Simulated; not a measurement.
# Scatterers in a linear C chain

Which defect blocks the current most, and in which spin?

Main program and level: unnamed code; DFT PBE, plane waves, PAW; relaxation of a chain's period, in the first sound run; inputs show where later runs differ.

### Step 1. The structure

The cell holds 1 atom: 1 C. Cell: a = 7.500 Å, b = 7.500 Å, c = 1.414 Å, α = 90.0°, β = 90.0°, γ = 90.0°. Vacuum lies along a and b. The structure's axis is c.

Structure file:

```cif
data_structure
_symmetry_space_group_name_H-M 'P 1'
_symmetry_Int_Tables_number 1
_cell_length_a 7.5000
_cell_length_b 7.5000
_cell_length_c 1.4136
_cell_angle_alpha 90.000
_cell_angle_beta 90.000
_cell_angle_gamma 90.000
_cell_volume 79.52
loop_
_atom_site_label
_atom_site_type_symbol
_atom_site_fract_x
_atom_site_fract_y
_atom_site_fract_z
_atom_site_occupancy
C1 C 0.50000 0.50000 0.00000 1
```

### Step 2. The relaxed wire

Band widths follow the bond lengths, so the chain is relaxed first. The atoms and the third cell vector are free; the box across stays fixed as vacuum. Moments are seeded so that a magnetic state can form if it lies lower. A Fermi-Dirac smearing is set since the result may be a metal. The pressure printed is a third of the stress's trace over the whole box, vacuum included; only the stress along the axis is relaxed.

File input.yaml:

```yaml
crystal:
  lattice:
    - [7.5, 0.0, 0.0]
    - [0.0, 7.5, 0.0]
    - [0.0, 0.0, 1.4136]
  atoms:
    - { symbol: C, position: [0.5, 0.5, 0.0], spin: 0.3 }
magnetization:
  spin_polarized: true
kpoints:
  mp_grid: { grid: [1, 1, 57] }
scf:
  occupations: { method: fermi_dirac, width: 0.05 }
hamiltonian:
  xc: pbe
relax:
  cell: { fix: [a, b, alpha, beta, gamma] }
  max_steps: 60
```

Launch:

```console
$ dft run input.yaml --threads 4 --pin off --max-ram 8192MiB --backend cpu --events-out ev --progress --plain --runs-dir out
```

Numbers of over 12 decimals in the logs are rounded to 6 here.

Output:

```text
Engine: dft, x86_64-unknown-linux-gnu
Pseudopotentials: kind: paw
Pseudopotential: C, paw, valence charge 4, recommended cutoff 420 eV (normal), C.paw
Functional definition: PBE
  parameter kappa = 0.804
  parameter beta = 0.066725
  exchange = pbe_x(kappa = kappa, mu = beta*pi^2/3)
  correlation = pbe_c(beta = beta)
Crystal: 1 atoms, lattice volume = 79.515 Å³
Basis set: ecut = 420 eV, 1581 PW (Γ), exchange–correlation on 108×108×20 points (8 copies of the dense FFT grid, shifted against one another)
Bands: 7, of which v1, the nominal top of the filled ones, is band 2 counted from 1 (1 counted from 0)
Symmetry: 16 space group operations
Space group: P4/mmm (ITA 123), of the structure as read, at distance tolerance 4.3e-5 Å
Magnetic group: BNS 123.339 (UNI 999), of the structure as read, at distance tolerance 4.3e-5 Å
k-points: 29 of 57
Non-local potential: C, projectors of the file, l = 0: 2, l = 1: 2, l = 2: 1
PAW form: soft (Blöchl's): semilocal exchange-correlation on the pseudo side does not see the compensation charge
PAW one-centre angular grid: C, 110 points (default); XC on 64 Gauss nodes
Initial density: superposition of atomic densities (neutral atoms: chi_scale 0, normalization atom)
Starting moments: Σ|m| = 0.3 μB on 1 of 1 site
Initial wavefunctions: pseudopotential atomic-orbital guess
Functional: x = pbe(κ = 0.804, μ = 0.219515), c = pbe(β = 0.066725)
SCF iter   1: F=—  HF=-249.711465 eV  |F-HF|=—  |Δ(HF+E_count)|=         —  Δρ=2.01e-2 (↑1.34e-2 ↓2.01e-2)  dr2=7.48e-1  dr2_m=2.95e-2  M=0.041 μB ∫|m|=0.043 μB  β_m=0.30  ethr=3.10e-3  ⟨swp⟩=6.2  Hψ=3228  notcnv=0
preconditioner: auto → none  [insulator: Δε(μ)=0.434 eV  Ē_g=16.226 eV  σ=0.050 eV  W_gap=0.55  n_scr=8 (ndim 8)  ℏωp=7.2 eV  f_vac=0.680  D(μ)=0.41/eV (n_scr^D=4)  ε∞_Penn≈1.2]
SCF iter   2: F=—  HF=-249.503551 eV  |F-HF|=—  |Δ(HF+E_count)|=   2.08e-1  Δρ=1.22e-2 (↑8.33e-3 ↓1.22e-2)  dr2=2.18e-1  dr2_m=1.57e-2  M=0.036 μB ∫|m|=0.037 μB  β_m=0.30  ethr=3.10e-3  ⟨swp⟩=2.9  Hψ=1193  notcnv=0  defer=30
SCF iter   3: F=—  HF=-249.434978 eV  |F-HF|=—  |Δ(HF+E_count)|=   6.86e-2  Δρ=4.55e-3 (↑4.55e-3 ↓3.76e-3)  dr2=8.30e-3  dr2_m=7.98e-3  M=0.034 μB ∫|m|=0.035 μB  β_m=0.30  ethr=3.10e-3  ⟨swp⟩=2.1  Hψ=727  notcnv=0  defer=30
SCF iter   4: F=—  HF=-249.438199 eV  |F-HF|=—  |Δ(HF+E_count)|=   3.22e-3  Δρ=2.61e-3 (↑2.15e-3 ↓2.61e-3)  dr2=5.02e-4  dr2_m=4.05e-3  M=0.032 μB ∫|m|=0.033 μB  β_m=0.30  ethr=2.07e-4  ⟨swp⟩=2.7  Hψ=694  notcnv=0  defer=43
SCF iter   5: F=—  HF=-249.439758 eV  |F-HF|=—  |Δ(HF+E_count)|=   1.56e-3  Δρ=1.74e-3 (↑1.74e-3 ↓1.72e-3)  dr2=5.59e-6  dr2_m=2.18e-3  M=0.030 μB ∫|m|=0.030 μB  β_m=0.30  ethr=1.26e-5  ⟨swp⟩=2.6  Hψ=577  notcnv=0  defer=43
SCF iter   6: F=—  HF=-249.440697 eV  |F-HF|=—  |Δ(HF+E_count)|=   9.39e-4  Δρ=1.31e-3 (↑1.29e-3 ↓1.31e-3)  dr2=6.83e-7  dr2_m=1.23e-3  M=0.027 μB ∫|m|=0.027 μB  β_m=0.30  ethr=1.40e-7  ⟨swp⟩=2.2  Hψ=716  notcnv=0  defer=42
SCF iter   7: F=—  HF=-249.441223 eV  |F-HF|=—  |Δ(HF+E_count)|=   5.27e-4  Δρ=9.98e-4 (↑9.98e-4 ↓9.97e-4)  dr2=1.64e-9  dr2_m=7.25e-4  M=0.023 μB ∫|m|=0.023 μB  β_m=0.30  ethr=1.71e-8  ⟨swp⟩=2.2  Hψ=505  notcnv=0  defer=42
Mixer restart at iter 7: flushing history
spin-set hold released at iteration 7 (site moments contracting): the magnetisation degrees of freedom join the quasi-Newton model from the next iteration; the mixer history was flushed
SCF iter   8: F=—  HF=-249.441537 eV  |F-HF|=—  |Δ(HF+E_count)|=   3.14e-4  Δρ=7.80e-4 (↑7.80e-4 ↓7.80e-4)  dr2=9.69e-10  dr2_m=4.44e-4  M=0.020 μB ∫|m|=0.020 μB  β_m=0.60  ethr=4.10e-11  ⟨swp⟩=3.6  Hψ=682  notcnv=0  defer=42
SCF iter   9: F=—  HF=-249.442087 eV  |F-HF|=—  |Δ(HF+E_count)|=   5.49e-4  Δρ=1.73e-4 (↑1.73e-4 ↓1.73e-4)  dr2=1.21e-10  dr2_m=2.18e-5  M=0.006 μB ∫|m|=0.006 μB  β_m=0.82  ethr=2.42e-11  ⟨swp⟩=4.2  Hψ=749  notcnv=0  defer=42
SCF iter  10: F=—  HF=-249.442121 eV  |F-HF|=—  |Δ(HF+E_count)|=   3.42e-5  Δρ=3.46e-5 (↑3.45e-5 ↓3.46e-5)  dr2=1.40e-10  dr2_m=8.69e-7  M=0.001 μB ∫|m|=0.001 μB  β_m=0.91  ethr=3.02e-12  ⟨swp⟩=4.6  Hψ=793  notcnv=0  defer=42
SCF iter  11: F=—  HF=-249.442122 eV  |F-HF|=—  |Δ(HF+E_count)|=   1.48e-6  Δρ=3.11e-6 (↑3.11e-6 ↓2.82e-6)  dr2=1.45e-10  dr2_m=6.40e-9  M=-0.000 μB ∫|m|=0.000 μB  β_m=0.96  ethr=3.02e-12  ⟨swp⟩=4.6  Hψ=972  notcnv=0
SCF iter  12: F=—  HF=-249.442122 eV  |F-HF|=—  |Δ(HF+E_count)|=   8.70e-9  Δρ=4.49e-7 (↑4.49e-7 ↓2.78e-7)  dr2=1.17e-10  dr2_m=8.19e-11  M=0.000 μB ∫|m|=0.000 μB  β_m=0.79  ethr=3.02e-12  ⟨swp⟩=3.0  Hψ=799  notcnv=0
SCF iter  13: F=—  HF=-249.442122 eV  |F-HF|=—  |Δ(HF+E_count)|=  8.37e-11  Δρ=1.60e-7 (↑1.52e-7 ↓1.60e-7)  dr2=1.22e-13  dr2_m=1.78e-11  M=0.000 μB ∫|m|=0.000 μB  β_m=0.80  ethr=2.93e-12  ⟨swp⟩=2.0  Hψ=681  notcnv=0
SCF iter  14: F=-249.442122 eV  HF=-249.442122 eV  |F-HF|=2.84e-13  |Δ(HF+E_count)|=  3.66e-11  Δρ=1.74e-8 (↑1.74e-8 ↓1.70e-8)  dr2=5.29e-15  dr2_m=2.13e-13  M=0.000 μB ∫|m|=0.000 μB  ethr=1.00e-12  ⟨swp⟩=2.0  Hψ=677  notcnv=0
WARN: the starting moments were not kept: the SCF closed with an absolute magnetisation of 6.9e-7 μB, where they sum to 0.3 μB in size (1 site). That is at most 0.1 of that sum. Measured as dr2_m measures the in/out step, that magnetisation stands 2.4e-13 eV from none, at or under the dr2_threshold of 1.0e-7 eV: it is no larger than a step whose dr2_m would equal this threshold. The system may hold no moment; this SC [...]
SCF 1 converged in 14 iterations: F = -249.442122 eV  dr2 = 5.29e-15
  greatest PAW one-centre occupation: 0.628 electrons in one spin orbital (limit 2), on the C atom at site 0 (counted from 0), in its partial waves of l = 0
relax step   1: F+E_penalty+E_count = -249.44212248 eV  Δ(F+E_penalty+E_count) = +0.000e0 eV  max|allowed force component| = 0.000e0 eV/Å  Δτ_max = 0.0000 Å  P = -6.616 GPa  Ω = 79.515 Å³  fix = [a, b, alpha, beta, gamma]  reactions: a +0.018, b +0.018 GPa  (14 SCF iters, dr2 threshold 1.00e-7 eV, accepted)
Crystal: 1 atoms, lattice volume = 75.639 Å³
Basis set: ecut = 420 eV, 1501 PW (Γ), exchange–correlation on 108×108×20 points (8 copies of the dense FFT grid, shifted against one another)
Initial density: handed on by an earlier stage of this run
Starting moments: Σ|m| = 0.3 μB on 1 of 1 site; this step starts from the density that it was given
Initial wavefunctions: those handed on with the density
iter 1 solved again at ethr=1.73e-3 eV; its pass at ethr=3.10e-3 eV (dr2=6.93e-2 eV) is discarded
[...]
SCF iter   6: F=-249.958714 eV  HF=-249.958714 eV  |F-HF|=1.22e-8  |Δ(HF+E_count)|=   4.55e-7  Δρ=4.52e-6 (↑4.47e-6 ↓4.52e-6)  dr2=1.75e-9  dr2_m=1.19e-8  M=0.000 μB ∫|m|=0.000 μB  β_m=0.96  ethr=2.14e-10  ⟨swp⟩=4.2  Hψ=948  notcnv=0
iter 7 did not close the SCF: its close was put off for a magnetic moment that had not settled (scf_convergence_deferred on its scf_iter line)
SCF iter   7: F=-249.958714 eV  HF=-249.958714 eV  |F-HF|=1.90e-11  |Δ(HF+E_count)|=   2.41e-8  Δρ=3.53e-7 (↑3.53e-7 ↓3.04e-7)  dr2=6.96e-11  dr2_m=3.85e-11  M=0.000 μB ∫|m|=0.000 μB  β_m=0.93  ethr=4.38e-11  ⟨swp⟩=1.5  Hψ=1160  notcnv=0
SCF iter   8: F=-249.958714 eV  HF=-249.958714 eV  |F-HF|=5.12e-13  |Δ(HF+E_count)|=  6.07e-11  Δρ=3.50e-8 (↑3.50e-8 ↓2.87e-8)  dr2=3.61e-13  dr2_m=4.92e-13  M=0.000 μB ∫|m|=0.000 μB  ethr=1.74e-12  ⟨swp⟩=1.0  Hψ=1104  notcnv=0
the starting moments were not kept: the SCF closed with an absolute magnetisation of 5.1e-7 μB, where they sum to 0.3 μB in size (1 site). That is at most 0.1 of that sum. Measured as dr2_m measures the in/out step, that magnetisation stands 1.5e-13 eV from none, at or under the dr2_threshold of 1.0e-7 eV: it is no larger than a step whose dr2_m would equal this threshold.
SCF 3 converged in 8 iterations: F = -249.958714 eV  dr2 = 3.61e-13
  greatest PAW one-centre occupation: 0.697 electrons in one spin orbital (limit 2), on the C atom at site 0 (counted from 0), in its partial waves of l = 0
relax step   3: F+E_penalty+E_count = -249.95871386 eV  Δ(F+E_penalty+E_count) = -1.302e-1 eV  max|allowed force component| = 0.000e0 eV/Å  Δτ_max = 0.0000 Å  P = +0.530 GPa  Ω = 71.762 Å³  energy of the carried Pulay correction = +2.330e-3 eV  fix = [a, b, alpha, beta, gamma]  reactions: a +0.033, b +0.033 GPa  (8 SCF iters, dr2 threshold 1.00e-7 eV, accepted)
[...]
relax step   4: F+E_penalty+E_count = -249.96041454 eV  Δ(F+E_penalty+E_count) = -1.701e-3 eV  max|allowed force component| = 0.000e0 eV/Å  Δτ_max = 0.0000 Å  P = +0.009 GPa  Ω = 72.160 Å³  energy of the carried Pulay correction = +2.201e-3 eV  fix = [a, b, alpha, beta, gamma]  reactions: a +0.033, b +0.033 GPa  (7 SCF iters, dr2 threshold 1.00e-7 eV, accepted)
[...]
relax step   5: F+E_penalty+E_count = -249.95914738 eV  Δ(F+E_penalty+E_count) = +1.267e-3 eV  max|allowed force component| = 0.000e0 eV/Å  Δτ_max = 0.0000 Å  P = -0.015 GPa  Ω = 72.160 Å³  fix = [a, b, alpha, beta, gamma]  reactions: a +0.013, b +0.013 GPa  stress off target by 7.21e-2 GPa on what of the cell is left free  SCF on the basis re-selected at this cell (its energy is not comparable with the rows above)  (5 SCF iters)
[...]
relax step   6: F+E_penalty+E_count = -249.95915804 eV  Δ(F+E_penalty+E_count) = -1.065e-5 eV  max|allowed force component| = 0.000e0 eV/Å  Δτ_max = 0.0000 Å  P = +0.008 GPa  Ω = 72.141 Å³  energy of the carried Pulay correction = +6.447e-6 eV  fix = [a, b, alpha, beta, gamma]  reactions: a +0.013, b +0.013 GPa  (6 SCF iters, dr2 threshold 1.30e-8 eV, accepted)
iter 1 solved again at ethr=7.34e-8 eV; its pass at ethr=3.10e-3 eV (dr2=2.94e-6 eV) is discarded
SCF iter   1: F=—  HF=-249.959146 eV  |F-HF|=—  |Δ(HF+E_count)|=         —  Δρ=7.31e-7 (↑7.31e-7 ↓7.30e-7)  dr2=1.34e-10  dr2_m=2.97e-13  M=0.000 μB ∫|m|=0.000 μB  β_m=0.30  ethr=7.34e-8  ⟨swp⟩=3.3  Hψ=4429  notcnv=0
eigensolver tolerance schedule: the retry pair's looser diagonalisation over-reported the residual by 21902.11 of it (diagonalisation noise at 1.08 of the residual, at the tolerance the schedule requests for it); recorded, not acted on — ethr = c·dr2/N_el stays at c = 1.0e-1
preconditioner: auto → none  [insulator: Δε(μ)=0.742 eV  Ē_g=19.161 eV  σ=0.050 eV  W_gap=0.75  n_scr=12 (ndim 8)  ℏωp=8.7 eV  f_vac=0.734  D(μ)=0.53/eV (n_scr^D=4)  ε∞_Penn≈1.2]
SCF iter   2: F=—  HF=-249.959146 eV  |F-HF|=—  |Δ(HF+E_count)|=   4.82e-7  Δρ=4.95e-7 (↑4.95e-7 ↓4.95e-7)  dr2=6.16e-11  dr2_m=9.00e-14  M=0.000 μB ∫|m|=0.000 μB  β_m=0.59  ethr=3.35e-12  ⟨swp⟩=3.1  Hψ=628  notcnv=0
SCF iter   3: F=—  HF=-249.959146 eV  |F-HF|=—  |Δ(HF+E_count)|=  2.40e-10  Δρ=9.02e-8 (↑8.86e-8 ↓9.02e-8)  dr2=1.12e-11  dr2_m=3.52e-14  M=0.000 μB ∫|m|=0.000 μB  β_m=0.49  ethr=1.54e-12  ⟨swp⟩=2.2  Hψ=505  notcnv=0
SCF iter   4: F=-249.959146 eV  HF=-249.959146 eV  |F-HF|=7.39e-13  |Δ(HF+E_count)|=  1.36e-12  Δρ=3.76e-8 (↑3.57e-8 ↓3.76e-8)  dr2=2.54e-12  dr2_m=2.22e-14  M=0.000 μB ∫|m|=0.000 μB  ethr=1.00e-12  ⟨swp⟩=4.8  Hψ=1006  notcnv=0
the starting moments were not kept: the SCF closed with an absolute magnetisation of 2.2e-7 μB, where they sum to 0.3 μB in size (1 site). That is at most 0.1 of that sum. Measured as dr2_m measures the in/out step, that magnetisation stands 2.7e-14 eV from none, at or under the dr2_threshold of 1.0e-11 eV: it is no larger than a step whose dr2_m would equal this threshold.
SCF 7 converged in 4 iterations: F = -249.959146 eV  dr2 = 2.54e-12
relax step   7: F+E_penalty+E_count = -249.95914607 eV  Δ(F+E_penalty+E_count) = +1.196e-5 eV  max|allowed force component| = 0.000e0 eV/Å  Δτ_max = 0.0000 Å  P = +0.008 GPa  Ω = 72.141 Å³  fix = [a, b, alpha, beta, gamma]  reactions: a +0.013, b +0.013 GPa  stress off target by 1.20e-3 GPa on what of the cell is left free  SCF on the basis re-selected at this cell (its energy is not comparable with the rows above)  (4 SCF iters)
basis re-selected at this cell: Δ(F+E_penalty+E_count) = +1.196e-5 eV, ΔP = +0.000 GPa vs the last step (what re-selecting the basis moved, of the pressure what is left beyond the Pulay correction that the steps carried, after the strain that the cell walked since its last selection, with what the two solves' SCF thresholds leave and, on support functions, any second-order correction that the steps lacked; it is no measure of the basis error at this ecutwfc). This SCF's stress stands 1.20e-3 GPa from its target on what of the cell is left free (relax.cell.stress_tol is 5.00e-2 GPa) and its largest allowed force component is 0.00e0 eV/Å (relax.f_tol is 1.00e-2 eV/Å): [rest of the remark cut]
SCF converged after 4 iterations
Magnetization: 0.0000 μB (2.0000 up, 2.0000 down)
Absolute magnetization: 0.0000 μB (∫|ρ↑−ρ↓|, with the PAW one-centre terms)
Spin contamination: 0.0000 ħ² per cell (⟨S²⟩ above its minimum at these occupations)
Per-site moments (μB) at R_I (Å): [(6.36446890673179e-8, 0.529038)]
Free energy (F): -249.959146 eV
Harris-Foulkes:  -249.959146 eV  (|F-HF|=7.39e-13)
Internal energy: -249.955200 eV  (E = F + TS)
E sigma→0 (E₀):  -249.957173 eV
Entropy (-TS):   -0.003946 eV (-3.946 meV/atom)
Fermi energy:    -3.929299 eV
--- Per-component energies (eV) ---
  E_band       = -48.247187
  E_kinetic    = 88.451182
  E_local      = -462.316640  (includes V_loc(G=0)·N_el)
  E_nonlocal   = 27.911890
  E_hartree    = 181.071616
  E_xc         = -46.660843
  E_vxc        = -57.552396  (∫ρ·V_xc dr)
  E_paw        = -99.421736  (= ΣΔE_a)
  E_vpaw       = -6.884434  (= ΣTr[D̂ρ^β])
  E_aug_tail   = 0.000008  (compensation charges beyond the density's cutoff)
  E_ewald      = 61.009323
  E_smearing   = -0.003946  (= −TS)
  E_closure    = -0.000000  (closes the sum)
  Σ components = -249.959146   (vs F -249.959146, Δ=0.00e0)
--- Forces (eV/Å), atoms counted from 1 ---
  atom   1  C     -0.00000000     0.00000000     0.00000000
  max |Σ_I F_I| component: 1.01e-28 eV/Å
--- Stress (GPa, compression-positive) ---
        0.013066       0.000000       0.000000
        0.000000       0.013066       0.000000
        0.000000       0.000000      -0.001202
  P = ⅓ Tr σ = 0.0083 GPa (0.083 kbar)
--- Relaxed structure (5 steps of the walk, 5 accepted, 2 SCFs on fresh bases) ---
  F+E_penalty+E_count = -249.95914607 eV   max|allowed force component| = 0.000e0 eV/Å   (the final SCF, on the basis selected at the relaxed cell)
  cell:  # Å, volume = 72.1415 Å³
    - [7.5, 0.0, 0.0]
    - [0.0, 7.5, 0.0]
    - [0.0, 0.0, 1.282516]
  atoms:
    - { symbol: C, position: [0.500000, 0.500000, 0.0] }
```

It took 8 s on 4 threads of Intel Xeon Platinum 8488C (Sapphire Rapids), shared host; peak memory 0.36 GiB; 22 s of CPU time.

The steps of the relaxation:

```
step  energy less that of the first step (eV)  largest force component (eV/Å)  pressure (GPa)  volume (Å³)
   1                                   0.0000                          0.0000           -6.62        79.52
   2                                  -0.3864                          0.0000           -3.76        75.64
   3                                  -0.5166                          0.0000            0.53        71.76
   4                                  -0.5183                          0.0000            0.01        72.16
  5*                                  -0.5170                          0.0000           -0.02        72.16
   6                                  -0.5170                          0.0000            0.01        72.14
  7*                                  -0.5170                          0.0000            0.01        72.14
```

Relaxation steps marked * repeat the geometry before them on a plane-wave basis chosen anew for their cell, so energy and pressure can jump there.

```
cell as run  before  after  change
      c (Å)   1.414  1.283  -9.3 %
```

The relaxed structure:

```
C
1.0
     7.50000    0.00000    0.00000
     0.00000    7.50000    0.00000
     0.00000    0.00000    1.28252
C
1
Direct
  0.50000 0.50000 0.00000
```

This step gave:

* energy at zero smearing: -249.9572 eV
* cell length along the wire: 1.283 Å

The cell's length comes to 1.283 Å with no moment.

(Continued in part 2 of 6.)

[Logs are printed without paths, hosts, clocks, repeated set-up lines and the standing remarks that a program may print on its own settings, such as how far it seeks lower states.]

[Hosts, paths, dates, database ids (printed as entryN), source tags and the programs' standing remarks are cut or masked in the printed files.]
